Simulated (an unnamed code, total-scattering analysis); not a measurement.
# From S(Q) to neighbour shells

The sample: amorphous As2Se3 (As 40.0, Se 60.0 atom %) at 300 K, fixed volume (mean pressure 0.6 GPa), ρ₀ = 0.0354 Å⁻³. The data come from ab initio molecular dynamics with the unnamed code (PBE, plane waves, PAW set soft_1, Langevin thermostat, no spin, fixed volume). The average runs over 2.97 ps of 65 atoms, so shells between rare elements are rough. Mean temperature 304 K, largest m.s.d. 0.20 Å², energy drift +1 meV an atom (last third less first, no steady trend), Langevin friction 10 ps⁻¹; the first quarter of the run is discarded. Preparation: atoms packed at random with minimum distances, then 2.4 ps at 1500 K, 2.2 ps at 930 K and 2.2 ps at 500 K with a cheaper basis and a friction of 10 ps⁻¹ (mean temperature of the first stage 1488 K), too short to forget the start in full. So short a stretch relaxes bonds and nearest shells but still remembers its start. It is rigid on the time of the run. Its As–As bonds (1.0 per As) come largely from the quick preparation; the real material is better ordered chemically. A cell quenched within picoseconds keeps more over- and under-coordinated atoms than a real glass or film, so this is a model of such a quench.

The totals are in Faber–Ziman form. Below 4 Å⁻¹ the partials are summed on the cell's own reciprocal vectors (from 0.51 Å⁻¹) and folded with a Gaussian of σ = 0.11 Å⁻¹; above it they are transforms of g(r) out to 8.3 Å, tapered over the last 40 %. The fold lowers sharp peaks, and with so few vectors their positions are good to about 0.1 Å⁻¹. X-rays take neutral-atom form factors, neutrons coherent lengths (As 6.58, Se 7.97 fm). G(r) = 4πrρ₀[g(r) − 1] carries the resolution of a Lorch-windowed transform up to 20 Å⁻¹. The patterns are simulated, not measured. The cell is small: beyond half the box only the part of each shell inside it is counted, and low-Q values rest on few vectors.

```
Q (Å⁻¹)  X-ray  neutron
    0.6   0.09     0.07
    0.9   0.21     0.19
    1.2   0.31     0.29
    1.5   0.46     0.46
    1.8   0.62     0.64
    2.1   1.30     1.32
    2.4   1.05     1.06
    2.7   1.05     1.03
    3.0   0.90     0.89
    3.3   1.18     1.17
    3.6   1.28     1.29
    3.9   1.05     1.05
    4.2   0.78     0.78
    4.5   0.77     0.77
    4.8   0.91     0.92
    5.1   1.02     1.02
    5.4   1.10     1.10
    5.7   1.17     1.17
    6.0   1.11     1.10
    6.3   0.96     0.96
    6.6   0.91     0.91
    6.9   0.92     0.93
    7.2   0.93     0.93
    7.5   0.98     0.98
    7.8   1.04     1.04
    8.1   1.06     1.06
    8.4   1.06     1.06
    8.7   1.04     1.04
    9.0   0.99     0.99
    9.3   0.94     0.94
    9.6   0.94     0.94
    9.9   0.96     0.96
   10.2   1.01     1.01
   10.5   1.05     1.05
   10.8   1.05     1.05
   11.1   1.03     1.03
   11.4   1.00     1.00
   11.7   0.97     0.97
   12.0   0.96     0.96
```

G(r):

| r (Å) | X-ray | neutron |
| --- | --- | --- |
| 1.0 | -0.44 | -0.44 |
| 1.1 | -0.48 | -0.48 |
| 1.2 | -0.53 | -0.53 |
| 1.3 | -0.57 | -0.57 |
| 1.4 | -0.62 | -0.62 |
| 1.5 | -0.66 | -0.66 |
| 1.6 | -0.70 | -0.70 |
| 1.7 | -0.75 | -0.75 |
| 1.8 | -0.80 | -0.80 |
| 1.9 | -0.83 | -0.83 |
| 2.0 | -0.88 | -0.88 |
| 2.1 | -0.94 | -0.94 |
| 2.2 | -0.70 | -0.70 |
| 2.3 | 0.16 | 0.14 |
| 2.4 | 1.23 | 1.17 |
| 2.5 | 1.58 | 1.48 |
| 2.6 | 0.85 | 0.78 |
| 2.7 | -0.13 | -0.17 |
| 2.8 | -0.64 | -0.65 |
| 2.9 | -0.69 | -0.70 |
| 3.0 | -0.58 | -0.59 |
| 3.1 | -0.44 | -0.45 |
| 3.2 | -0.28 | -0.28 |
| 3.3 | -0.10 | -0.10 |
| 3.4 | 0.14 | 0.15 |
| 3.5 | 0.42 | 0.44 |
| 3.6 | 0.67 | 0.71 |
| 3.7 | 0.82 | 0.86 |
| 3.8 | 0.79 | 0.84 |
| 3.9 | 0.64 | 0.68 |
| 4.0 | 0.43 | 0.46 |
| 4.1 | 0.24 | 0.27 |
| 4.2 | 0.10 | 0.11 |
| 4.3 | -0.04 | -0.03 |
| 4.4 | -0.17 | -0.17 |
| 4.5 | -0.30 | -0.30 |
| 4.6 | -0.42 | -0.42 |
| 4.7 | -0.51 | -0.51 |
| 4.8 | -0.54 | -0.55 |
| 4.9 | -0.53 | -0.54 |
| 5.0 | -0.49 | -0.51 |
| 5.1 | -0.41 | -0.42 |
| 5.2 | -0.26 | -0.27 |
| 5.3 | -0.07 | -0.08 |
| 5.4 | 0.11 | 0.11 |
| 5.5 | 0.24 | 0.25 |
| 5.6 | 0.35 | 0.36 |
| 5.7 | 0.42 | 0.43 |
| 5.8 | 0.40 | 0.40 |
| 5.9 | 0.29 | 0.28 |
| 6.0 | 0.13 | 0.12 |

**Question.** Which pairs make the maxima of G(r) below 4.5 Å, and what can the data say of the number of neighbours?

Each pair enters with the weight ci cj fi fj (2 − δij)/⟨f⟩², taking f = Z for X-rays at Q = 0: As–Se 0.48 / 0.46; Se–Se 0.37 / 0.42; As–As 0.15 / 0.13 (X-ray / neutron).

| radiation | maximum (Å) | G (Å⁻²) | pairs that make it (share of the curvature of G, each pair at the same resolution) |
| --- | --- | --- | --- |
| X-ray | 2.48 | 1.60 | As–Se 76 %, As–As 14 %, Se–Se 10 % |
| X-ray | 3.74 | 0.83 | Se–Se 71 %, As–Se 17 %, As–As 12 % |
| neutron | 2.48 | 1.52 | As–Se 76 %, Se–Se 12 %, As–As 12 % |
| neutron | 3.74 | 0.88 | Se–Se 75 %, As–Se 15 % |

The first shell (Se–Se, 2.40 Å) shares its range with As–Se (2.46 Å) and As–As (2.53 Å), so its area is a weighted sum. The maxima can be assigned, but 2 totals can't separate 3 partials, so the counts below come from the model itself.

From the coordinates:

```
 pair  first peak (Å)  g there  first minimum (Å)  g there                    neighbours
Se–Se            2.40      1.5               2.90     0.34                           0.8
As–Se            2.46      5.6               2.82     0.45  2.1 Se per As, 1.4 As per Se
As–As            2.53      3.7               2.96     0.26                           1.0
```

Bonded neighbours (only these pairs count: cutoffs As–Se 2.82 Å): As: 0 3.1 %, 1 16 %, 2 48 %, 3 31 %, 4 1.0 %; Se: 0 10 %, 1 41 %, 2 47 %, 3 2.1 %. For As–Se g doesn't fall to zero at the cutoff, so those shares hang on where it is put. Se–As–Se peak at 98° and As–Se–As peak at 92°. These counts come from 15 frames.

Besides As–Se (2.46 Å) there are bonds within one sublattice: As–As at 2.53 Å (1.0 As per As). They come from an excess of an element or from broken chemical order, which a quench of picoseconds from a random start overstates.

Wall times in the study that this comes from, which may hold more runs than are used here (unnamed code, PBE, As2Se3, 65 atoms, k-mesh 1×1×1), all on 1 × NVIDIA GB200 (shared by up to 3 runs) with 16 threads of Arm Neoverse V2, shared host:

| run | cutoff | wall time |
| --- | --- | --- |
| dynamics of 689 steps | 300 eV | 5.5 min |
| dynamics of 628 steps | 300 eV | 5.4 min |
| dynamics of 621 steps | 300 eV | 4.7 min |
| dynamics of 1500 steps | 420 eV | 16 min |

[Logs are printed without paths, hosts, clocks, repeated set-up lines and the standing remarks that a program may print on its own settings, such as how far it seeks lower states.]
